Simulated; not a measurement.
## Mg(0001): dipole of the cell against applied field, fitted and tested on a withheld row

System: Mg(0001), 6 Mg in the cell. Cell as run: a = 3.210, b = 3.210, c = 31.033 Å, angles 90.0, 90.0, 60.0°, 6 atoms. From the study “How Mg(0001) screens a field”.

Method: plane-wave DFT, r2SCAN, built-in PAW; screening of a field by a metal slab. The program's warnings: vacuum below Fermi and xc potential rough in thin density. The atoms are held at bulk positions with the tabulated experimental lattice constant.

Results; the value marked ? is withheld:

| applied field (V/Å) | dipole of the cell (e·Å) |
| --- | --- |
| -0.2 | -0.1665 |
| -0.1 | -0.0833 |
| -0.05 | -0.0416 |
| 0 | 0.0000 |
| 0.05 | ? |
| 0.1 | 0.0833 |
| 0.2 | 0.1665 |
| 0.4 | 0.3333 |

What dipole of the cell should the row at applied field = 0.05 V/Å hold? Fit a suitable law to the other rows.

**Law.** In a weak field the induced dipole is proportional to the field, so the points should lie on a straight line whose intercept is the permanent dipole. In symbols, p = c0 + c1 F, with dipole of the cell in e·Å.

**Fit.** Least squares on 7 rows: the means are 0.05 for F and 0.0416714 for the value; the sums about the means are Sxx = 0.245 and Sxy = 0.204075. So c1 = Sxy/Sxx = 0.832959 and c0 = 0.0416714 − c1 × 0.05 = 2.3469e-5.

| applied field (V/Å) | computed | fit | computed − fit |
| --- | --- | --- | --- |
| -0.2 | -0.1665 | -0.16657 | 0.00007 |
| -0.1 | -0.0833 | -0.08327 | -0.00003 |
| -0.05 | -0.0416 | -0.04162 | 0.00002 |
| 0 | 0.0000 | 0.00002 | -0.00002 |
| 0.1 | 0.0833 | 0.08332 | -0.00002 |
| 0.2 | 0.1665 | 0.16662 | -0.00012 |
| 0.4 | 0.3333 | 0.33321 | 0.00009 |

The slope, 0.833 e Å²/V, is the response of the cell; times 14.40 eV Å it is a polarisability volume α of 12 Å³. Over the cell's area of 8.924 Å², 4πα/A = 16.9 Å, which in a slab model is d (1 − 1/ε).

**Prediction.** At applied field = 0.05 V/Å the law predicts 0.04167 e·Å. The computed value is 0.0416 e·Å, within one unit of its last digit of the prediction. The row lies between fitted rows, so this is an interpolation. The miss is of the size of the rounding of the printed values.

Wall times in the study that this comes from, which may hold more runs than are used here (SCF, r2SCAN, Mg, 6 atoms, k-mesh 18×18×1, cutoff 500 eV): 8 runs, 11 to 17 s each, on 4 threads of Intel Xeon Platinum 8488C (Sapphire Rapids), shared host.

[Hosts, paths, dates, database ids (printed as entryN), source tags and the programs' standing remarks are cut or masked in the printed files.]

[Maps of the electrostatic potential energy from the program leave out the sawtooth potential of an applied field or a dipole correction, so their vacuum need not be flat; planar profiles and work functions include it.]
